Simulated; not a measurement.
**Pt(100) / 1 layer Ag(100) / Pt(100): resistance against film thickness**

How does the resistance across the layers grow with the film in Pt(100) / 1 layer Ag(100) / Pt(100)?

Method: plane-wave DFT, LDA, PAW files; ballistic transport by layer matching (Landauer), zero bias; PAW set soft_1.

## 1. Starting point

The cell holds 10 atoms: 9 Pt and 1 Ag. Cell: a = 2.773 Å, b = 2.773 Å, c = 19.866 Å, α = 90.0°, β = 90.0°, γ = 90.0°. It derives from Pt and Ag. Regions: lead, 9 atoms (9 Pt); films, 1 atom (1 Ag). The structure is stacked along c, and the current runs across the ab planes.

## 2. With 1 layer

The film is laid into the lead at the lead's in-plane lattice, and the cell closes on the lead's own image. The mesh across the current, 26×26, is finer than the density's, because channels open and close sharply across the zone. Energies from -1 to 1 eV in steps of 0.036 eV cover the slope of the Fermi function at 300 K, so the program can form a conductance.

File input.yaml:

```yaml
crystal:
  lattice:
    - [2.7731313745, 0.0, 0.0]
    - [0.0, 2.7731313745, 0.0]
    - [0.0, 0.0, 19.866081801]
  atoms:
    - { symbol: Pt, position: [0.0, 0.0, 0.049352963] }
    - { symbol: Pt, position: [0.5, 0.5, 0.148058889] }
    - { symbol: Pt, position: [0.0, 0.0, 0.246764815] }
    - { symbol: Pt, position: [0.5, 0.5, 0.345470741] }
    - { symbol: Ag, position: [0.0, 0.0, 0.450647037] }
    - { symbol: Pt, position: [0.5, 0.5, 0.555823333] }
    - { symbol: Pt, position: [0.0, 0.0, 0.654529259] }
    - { symbol: Pt, position: [0.5, 0.5, 0.753235185] }
    - { symbol: Pt, position: [0.0, 0.0, 0.851941111] }
    - { symbol: Pt, position: [0.5, 0.5, 0.950647037] }
kpoints:
  mp_grid: { grid: [13, 13, 2] }
hamiltonian:
  xc: lda
  pseudopotentials: { kind: paw, paw: { folder: soft_1 }, xc_functional: pbe }
scf:
  occupations: { method: fermi_dirac, width: 0.1 }
output:
  transmission: { leads: [[0, 1]], kmesh: [26, 26], e_range: [-1.0, 1.0], de: 0.036 }
  write_potential: true
  write_density: true
  volumetric_format: npy
  elf: true
```

Command:

```
$ dft run input.yaml --threads 4 --pin off --max-ram 8192MiB --backend cpu --events-out ev --progress --plain --runs-dir out
```

Numbers of over 12 decimals in the logs are rounded to 6 here.

The program printed:

```text
Engine: dft, x86_64-unknown-linux-gnu
Pseudopotentials: kind: paw
Pseudopotential: Pt, paw, valence charge 18, recommended cutoff 420 eV (normal), soft_1/Pt.paw
Pseudopotential: Ag, paw, valence charge 19, recommended cutoff 420 eV (normal), soft_1/Ag.paw
Functional definition: SPW92
  exchange = slater_x
  correlation = pw_c
Crystal: 10 atoms, lattice volume = 152.775 Å³
Basis set: ecut = 420 eV, 3047 PW (Γ)
Bands: 109, of which v1, the nominal top of the filled ones, is band 91 counted from 1 (90 counted from 0)
Symmetry: 16 space group operations
Space group: P4/mmm (ITA 123), of the structure as read, at distance tolerance 5.3e-5 Å
k-points: 56 of 338
Non-local potential: Pt, projectors of the file, l = 0: 3, l = 1: 2, l = 2: 2, l = 3: 1
Non-local potential: Ag, projectors of the file, l = 0: 3, l = 1: 2, l = 2: 2, l = 3: 1
PAW form: soft (Blöchl's): semilocal exchange-correlation on the pseudo side does not see the compensation charge
PAW frozen core: Pt, regenerated for the run's functional, and the local potential with it (the file was generated under x = pbe(κ = 0.804, μ = 0.219515), c = pbe(β = 0.066725))
PAW frozen core: Ag, regenerated for the run's functional, and the local potential with it (the file was generated under x = pbe(κ = 0.804, μ = 0.219515), c = pbe(β = 0.066725))
PAW one-centre angular grid: Pt, 590 points (default); XC on 64 Gauss nodes
PAW one-centre angular grid: Ag, 590 points (default); XC on 64 Gauss nodes
Initial density: superposition of atomic densities (chi_scale 0.1, normalization cell, long waves of neutral atoms (reshape's long-wave potential 4.41 eV rms, cloud 2.81 Å wide))
Initial wavefunctions: pseudopotential atomic-orbital guess
Functional: x = slater, c = lda
SCF iter   1: F=—  HF=-117681.009088 eV  |F-HF|=—  |Δ(HF+E_count)|=         —  Δρ=1.07e-1  dr2=4.38e1  ethr=3.10e-3  ⟨swp⟩=4.9  Hψ=18278  notcnv=0  defer=176
preconditioner: auto → Kerker (q_TF=auto, 2.806 Å⁻¹)  [metal: Δε(μ)=0.002 eV  Ē_g=8.981 eV  σ=0.100 eV  W_gap=0.00  n_scr=60 (ndim 8)  ℏωp=30.2 eV  f_vac=0.000  D(μ)=14.75/eV (n_scr^D=186)]
SCF iter   2: F=—  HF=-117676.600771 eV  |F-HF|=—  |Δ(HF+E_count)|=    4.41e0  Δρ=5.47e-2  dr2=1.73e1  ethr=3.10e-3  ⟨swp⟩=2.0  Hψ=9944  notcnv=0  defer=302
SCF iter   3: F=—  HF=-117674.865107 eV  |F-HF|=—  |Δ(HF+E_count)|=    1.74e0  Δρ=8.82e-3  dr2=1.58e0  ethr=3.10e-3  ⟨swp⟩=2.1  Hψ=9841  notcnv=0  defer=319
SCF iter   4: F=—  HF=-117674.760172 eV  |F-HF|=—  |Δ(HF+E_count)|=   1.05e-1  Δρ=3.66e-3  dr2=2.43e-1  ethr=8.71e-4  ⟨swp⟩=1.4  Hψ=7116  notcnv=0  defer=310
SCF iter   5: F=—  HF=-117674.746117 eV  |F-HF|=—  |Δ(HF+E_count)|=   1.41e-2  Δρ=1.79e-3  dr2=2.82e-2  ethr=1.34e-4  ⟨swp⟩=1.9  Hψ=6726  notcnv=0  defer=310
SCF iter   6: F=—  HF=-117674.744369 eV  |F-HF|=—  |Δ(HF+E_count)|=   1.75e-3  Δρ=5.79e-4  dr2=1.31e-3  ethr=1.56e-5  ⟨swp⟩=1.8  Hψ=6830  notcnv=0  defer=310
SCF iter   7: F=—  HF=-117674.744280 eV  |F-HF|=—  |Δ(HF+E_count)|=   8.96e-5  Δρ=1.61e-4  dr2=8.05e-4  ethr=7.26e-7  ⟨swp⟩=2.0  Hψ=9703  notcnv=0  defer=310
SCF iter   8: F=—  HF=-117674.744263 eV  |F-HF|=—  |Δ(HF+E_count)|=   1.64e-5  Δρ=5.04e-5  dr2=5.08e-5  ethr=4.45e-7  ⟨swp⟩=1.0  Hψ=5761  notcnv=0  defer=310
SCF iter   9: F=—  HF=-117674.744307 eV  |F-HF|=—  |Δ(HF+E_count)|=   4.40e-5  Δρ=1.35e-5  dr2=7.54e-6  ethr=2.81e-8  ⟨swp⟩=1.0  Hψ=5916  notcnv=0  defer=322
SCF iter  10: F=-117674.744307 eV  HF=-117674.744307 eV  |F-HF|=4.63e-8  |Δ(HF+E_count)|=   5.09e-8  Δρ=3.59e-6  dr2=5.72e-8  ethr=5.52e-11  ⟨swp⟩=8.9  Hψ=20118  notcnv=0
SCF 1 converged in 10 iterations: F = -117674.744307 eV  dr2 = 5.72e-8
  greatest PAW one-centre occupation: 1.001 electrons in one spin orbital (limit 2), on the Ag atom at site 4 (counted from 0), in its partial waves of l = 0
transmission: 379 of 3780 steps passed
transmission: 756 of 3780 steps passed
[...]
transmission: 3780 of 3780 steps passed
SCF converged after 10 iterations
Free energy (F): -117674.744307 eV
Harris-Foulkes:  -117674.744307 eV  (|F-HF|=4.63e-8)
Internal energy: -117674.236098 eV  (E = F + TS)
E sigma→0 (E₀):  -117674.490203 eV
Entropy (-TS):   -0.508209 eV (-50.821 meV/atom)
Fermi energy:    22.234746 eV
--- Per-component energies (eV) ---
  E_band       = -1469.891537
  E_kinetic    = 5841.841839
  E_local      = -15006.925643  (includes V_loc(G=0)·N_el)
  E_nonlocal   = 1937.848005
  E_hartree    = 5907.136182
  E_xc         = -2238.390043
  E_vxc        = -2642.480509  (∫ρ·V_xc dr)
  E_paw        = -86684.154830  (= ΣΔE_a)
  E_vpaw       = -3414.457839  (= ΣTr[D̂ρ^β])
  E_aug_tail   = 0.010635  (compensation charges beyond the density's cutoff)
  E_ewald      = -27436.502225
  E_core_change = 4.899981  (= ΣΔE_core)
  E_smearing   = -0.508209  (= −TS)
  E_closure    = -0.000000  (closes the sum)
  Σ components = -117674.744307   (vs F -117674.744307, Δ=0.00e0)
--- Band table (eV; the first three rows and the last of 56) ---
  k-point 0: bands = [... 87 lower, 21.7917, 21.8053, 21.8053, 21.8134, 21.9358, 22.0478, 22.1742, 22.1742, ... 14 higher]
  k-point 1: bands = [... 87 lower, 21.5209, 21.5969, 21.5969, 21.8077, 22.0304, 22.2089, 22.2503, 22.3294, ... 14 higher]
  k-point 2: bands = [... 87 lower, 21.3548, 21.4778, 21.6088, 21.7480, 21.7918, 21.9484, 22.1095, 22.2271, ... 14 higher]
  k-point 55: bands = [... 87 lower, 22.6406, 22.9195, 22.9348, 24.3069, 24.6976, 25.1548, 25.4417, 26.8642, ... 14 higher]
--- Transmission ---
  basis      : 69 plane waves across, 36 finite elements along
  points     : 105, standing for a mesh of 26 x 26
  filling    : by the input's occupations and mesh, since the crystals that have channels conduct as metals do. If one of these is a semiconductor, that mesh has misplaced its level
  energies   : 56 from -1.000000 to 0.980000 eV about the Fermi level, 0.036000 eV apart; the leads are filled to 0.000000 eV, and channels, transmission and decay are at 0.008000 eV
  crystal 0  : Pt1, at the sites [0, 1], period 1.9609 Å, over 17.65 Å; its Hamiltonian steps by up to 4.6 meV
    offset         : up to 0.0000 Å between an atom of the period and one for which it stands
    filled         : 7.3 meV over the level at which it is neutral
    channels       : 2.177515e0 a spin
    conductance    : 2.2104e15 S/m² at 300 K; may be off by some 0.0 % by where its bands' edges are placed, 4.9 % from the k-mesh, 1.2 % from the distance to neutral
    slowest decay  : 0.0275 /Å at (0.4615, 0.3846)
  junction   : crystal 0 to crystal 0, -0.70 to 17.21 Å
    transmission   : 8.485743e-1 a spin
    conductance    : 8.5530e14 S/m² at 300 K (8.7438e14 on every other point, 8.5303e14 on every other energy)
    error estimate : 0.3 % from the energy spacing and 0.2 % from band edges of the leads and from resonances (wavevectors taken as independent; lower de), 3.7 % from the k-mesh, 2.0 % from the steps of its leads' Hamiltonians or their offsets (lay more layers), 1.0 % from the distance to neutral
    resistance     : 7.1679e-4 Ω µm² beyond half of each lead's own
```

Wall time 1.9 min (4 threads of Intel Xeon Platinum 8375C at 2.90GHz (Ice Lake), shared host); peak memory 1.1 GiB; 6.8 min of CPU time.

The column dr2 measures how far the density is from self-consistency, as an energy; F and HF (Harris–Foulkes) agree once it is small.

Numbers from this step:

- free energy: -117674.7443 eV
- energy at zero smearing: -117674.4902 eV
- Fermi energy: 22.23 eV
- cell area: 7.690 Å²
- step of the lead's potential: 4.6 meV
- ballistic conductance of the lead: 2.21e15 S/m²
- estimated errors of the lead's conductance: 0, 4.9, 1.2 % (band edges, k-mesh, distance from neutral)
- lead conductance per cell: 2.194 G₀
- conductance of the junction: 8.55e14 S/m²
- junction conductance per cell: 0.8489 G₀
- estimated errors of the junction's conductance: 0.3, 0.2, 3.7, 2, 1 % (energy step, band edges, k-mesh, leads' steps, distance from neutral)
- area resistance that the stack adds (contact term taken off, spin by spin): 0.7168 fΩ m²

Per spin. The transmission, zone mean by energy, zero at the Fermi level:

energy (eV), transmission, zone mean and a bar from the least value:
```
   -1.000       0.86 ##################
   -0.964       0.85 #################
   -0.892       0.84 #################
   -0.856       0.88 ###################
   -0.784       0.92 #######################
   -0.748       0.91 ######################
   -0.676       0.92 #######################
   -0.640       0.92 #######################
   -0.568       0.96 ###########################
   -0.532       0.98 ############################
   -0.460       0.97 ###########################
   -0.424       0.99 #############################
   -0.388       1.00 ##############################
   -0.352       1.00 ##############################
   -0.316       0.99 #############################
   -0.244       0.99 #############################
   -0.208       0.99 #############################
   -0.136       0.92 #######################
   -0.100       0.94 #########################
   -0.028       0.89 ####################
    0.008       0.85 #################
    0.080       0.72 ######
    0.116       0.71 #####
    0.188       0.70 ####
    0.224       0.68 ##
    0.296       0.67 #
    0.332       0.66 #
    0.404       0.65 
    0.440       0.65 
    0.512       0.67 #
    0.548       0.67 ##
    0.620       0.70 ####
    0.656       0.70 ####
    0.728       0.72 ######
    0.764       0.72 ######
    0.836       0.72 ######
    0.872       0.72 ######
    0.944       0.72 ######
    0.980       0.72 ######
```

Per spin. Open channels, zone mean, lead against energy, zero at the Fermi level:

| energy (eV) | open channels, zone mean, lead |
| --- | --- |
| -1.000 | 1.95 |
| -0.964 | 1.99 |
| -0.892 | 1.99 |
| -0.856 | 1.98 |
| -0.784 | 2.01 |
| -0.748 | 1.92 |
| -0.676 | 1.96 |
| -0.640 | 1.98 |
| -0.568 | 2.08 |
| -0.532 | 2.12 |
| -0.460 | 2.15 |
| -0.424 | 2.26 |
| -0.352 | 2.36 |
| -0.316 | 2.37 |
| -0.244 | 2.39 |
| -0.208 | 2.47 |
| -0.136 | 2.39 |
| -0.100 | 2.47 |
| -0.028 | 2.34 |
| 0.008 | 2.18 |
| 0.080 | 1.76 |
| 0.116 | 1.61 |
| 0.188 | 1.37 |
| 0.224 | 1.32 |
| 0.296 | 1.14 |
| 0.332 | 1.13 |
| 0.404 | 1.03 |
| 0.440 | 1.03 |
| 0.512 | 0.854 |
| 0.548 | 0.865 |
| 0.620 | 0.901 |
| 0.656 | 0.889 |
| 0.728 | 0.859 |
| 0.764 | 0.859 |
| 0.836 | 0.859 |
| 0.872 | 0.859 |
| 0.944 | 0.859 |
| 0.980 | 0.859 |

Transmission over k1 and k2. At 0.0080 eV from the Fermi level.

Ten even steps from '_' (0.00) to '@' (1.77):
```
**----__..::--==++==----__**__----==++==--::..__----
__--::..::----==::______******______::==----::..::--
____..======--====++++++++**++++++++====--======..__
__..::==++**++++++++++++++**++++++++++++++**++==::..
::::--==**********++++++******++++++**********==--::
--------++**********++++++**++++++**********++------
========++**********++++++++++++++**********++======
==++::==++**********++++======++++**********++==::++
++==__++++++**********++++++++++**********++++++__==
++--__++++++++++++****++++++++++****++++++++++++__--
++--__++++++++++++++++**********++++++++++++++++__--
==__**++++**++++==++++****@@****++++==++++**++++**__
__************++==++++**@@@@@@**++++==++************
==__**++++**++++==++++****@@****++++==++++**++++**__
++--__++++++++++++++++**********++++++++++++++++__--
++--__++++++++++++****++++++++++****++++++++++++__--
++==__++++++**********++++++++++**********++++++__==
==++::==++**********++++======++++**********++==::++
========++**********++++++++++++++**********++======
--------++**********++++++**++++++**********++------
::::--==**********++++++******++++++**********==--::
__..::==++**++++++++++++++**++++++++++++++**++==::..
____..======--====++++++++**++++++++====--======..__
__--::..::----==::______******______::==----::..::--
**----__..::--==++==----__**__----==++==--::..__----
****______::--====++++++==__==++++++====--::______**
```
Columns: k1 (b1) from -0.5 to 0.462; rows upwards: k2 (b2) from -0.5 to 0.462.

Open channels over k1 and k2. At 0.0080 eV from the Fermi level.

Values, 12 rows by 16 columns, each cell a mean:
```
0.92 1.16 2.28 3.07 3.11 2.50 1.22 1.74 3.29 1.33 1.57 2.88 3.23 2.92 1.66 1.01
1.66 2.58 2.00 2.00 2.24 1.79 1.41 2.62 3.38 1.85 1.47 2.08 2.12 2.00 2.23 2.29
3.88 2.90 2.11 2.00 2.00 2.00 1.63 2.32 3.00 1.71 1.86 2.00 2.00 2.00 2.32 3.34
4.00 2.12 1.94 1.98 2.00 2.00 2.00 2.14 2.23 2.05 2.00 2.00 2.00 1.86 1.95 2.99
2.88 0.84 1.46 1.28 1.88 2.00 2.00 2.00 2.00 2.00 2.00 2.00 1.70 1.08 1.38 1.42
2.36 2.97 3.31 2.85 2.83 2.00 2.00 2.28 3.03 2.11 2.00 2.28 2.87 2.85 3.44 2.86
2.09 1.48 2.38 1.95 2.28 2.00 2.00 2.00 2.28 2.00 2.00 2.14 2.14 1.92 2.31 1.59
3.70 1.24 1.54 1.70 2.00 2.00 2.00 2.00 2.00 2.00 2.00 2.00 1.97 1.40 1.48 2.11
4.00 2.67 2.21 2.00 2.00 2.00 1.95 2.34 2.69 2.02 2.00 2.00 2.00 2.00 2.34 3.32
3.33 2.90 2.00 2.00 2.00 1.86 1.25 2.23 3.00 1.50 1.48 1.98 2.00 2.00 2.23 3.14
0.51 1.93 2.38 2.38 2.40 1.57 1.08 2.31 3.55 1.54 1.08 2.07 2.41 2.38 2.35 1.38
2.27 0.70 1.47 3.53 3.87 3.78 2.70 1.94 2.66 2.02 3.27 3.83 3.86 3.04 0.66 1.11
```
Columns: k1 (b1) from -0.5 to 0.462; rows upwards: k2 (b2) from -0.5 to 0.462.

Valence density in the ca plane at fractional y = 0.000, with atoms of Pt and Ag within 0.2 Å of it. It is the smooth field of the valence electrons, not physical close to the nuclei.

Ten steps, logarithmic in the rise over the least value, from '0' (0 e/Å³) to '9' (19 e/Å³), each cell a mean:
```
47887410001478863100003799731000136887520001
25665210001356642100002567520000124665310001
12332111111133321111101233210111112333111111
11111111111111111111100011000111111111111111
12222111111122211111100122100111111222111111
24554211111245532111001355410011113554211111
36776310001468763100003688631000125787410001
47887410001578873100003799841000136888520001
```
Columns run along c (16.0 Å, from fractional 0.00 to 0.81 of the cell), rows up along a (2.8 Å). Atoms in or near the plane, at fractional coordinates: Pt at (0.05, 0.00), Pt at (0.25, 0.00), Ag at (0.45, 0.00), Pt at (0.65, 0.00).

Electrostatic potential energy in the ca plane at fractional y = 0.000, with atoms of Pt and Ag within 0.2 Å of it. With pseudopotentials it is smooth inside the atoms' cores, unlike the true potential.

Values in eV, 5 rows by 16 columns, each cell a mean:
```
-19 -30  22  24 -23 -27  23  25   3   0  23  25 -13 -35  20  24
 13   9  23  23  11  10  23  24  16  13  24  23  15   7  23  23
 22  21  23  23  21  21  23  23  23  22  24  23  22  20  23  22
  1  -6  23  24  -1  -4  23  24  10   5  24  24   6  -9  22  24
-26 -36  22  24 -29 -33  23  25   2   2  22  25 -18 -41  19  24
```
Columns run along c (16.0 Å, from fractional 0.00 to 0.81 of the cell; values clipped at the 3rd and 97th percentile), rows up along a (2.8 Å). Atoms in or near the plane, at fractional coordinates: Pt at (0.05, 0.00), Pt at (0.25, 0.00), Ag at (0.45, 0.00), Pt at (0.65, 0.00).

ELF in the ca plane at fractional y = 0.000, with atoms of Pt and Ag within 0.2 Å of it. It is the smooth field of the valence electrons, not physical close to the nuclei.

Ten even steps from '0' (0.13) to '9' (0.77), each cell a mean:
```
46666310001467663100002578520000136676420001
24554211111246542111101355310111123565211111
12332111111123321112210122101221112332111111
11221112221112211122221000011222111222112221
11221112221112211122211011011222111222111221
23543211111235431111110234211111112453211111
35665310001366652100001466420000125666410001
47777410001577764100002599630000136777520001
```
Columns run along c (16.0 Å, from fractional 0.00 to 0.81 of the cell), rows up along a (2.8 Å). Atoms in or near the plane, at fractional coordinates: Pt at (0.05, 0.00), Pt at (0.25, 0.00), Ag at (0.45, 0.00), Pt at (0.65, 0.00).

The lead's potential steps by 4.6 meV from period to period, small in itself. The program estimates the junction's conductance to 3.7 % from the k-mesh, 1 % from the leads' distance from neutral and 2 % from their steps.

By hand: 1/G − 1/G_lead = 1/0.8553 − 1/2.210 = 0.717 fΩ m² with G in 10¹⁵ S/m².

[end of part 1 of 2]

[Logs are printed without paths, hosts, clocks, repeated set-up lines and the standing remarks that a program may print on its own settings, such as how far it seeks lower states.]

[Hosts, paths, dates, database ids (printed as entryN), source tags and the programs' standing remarks are cut or masked in the printed files.]
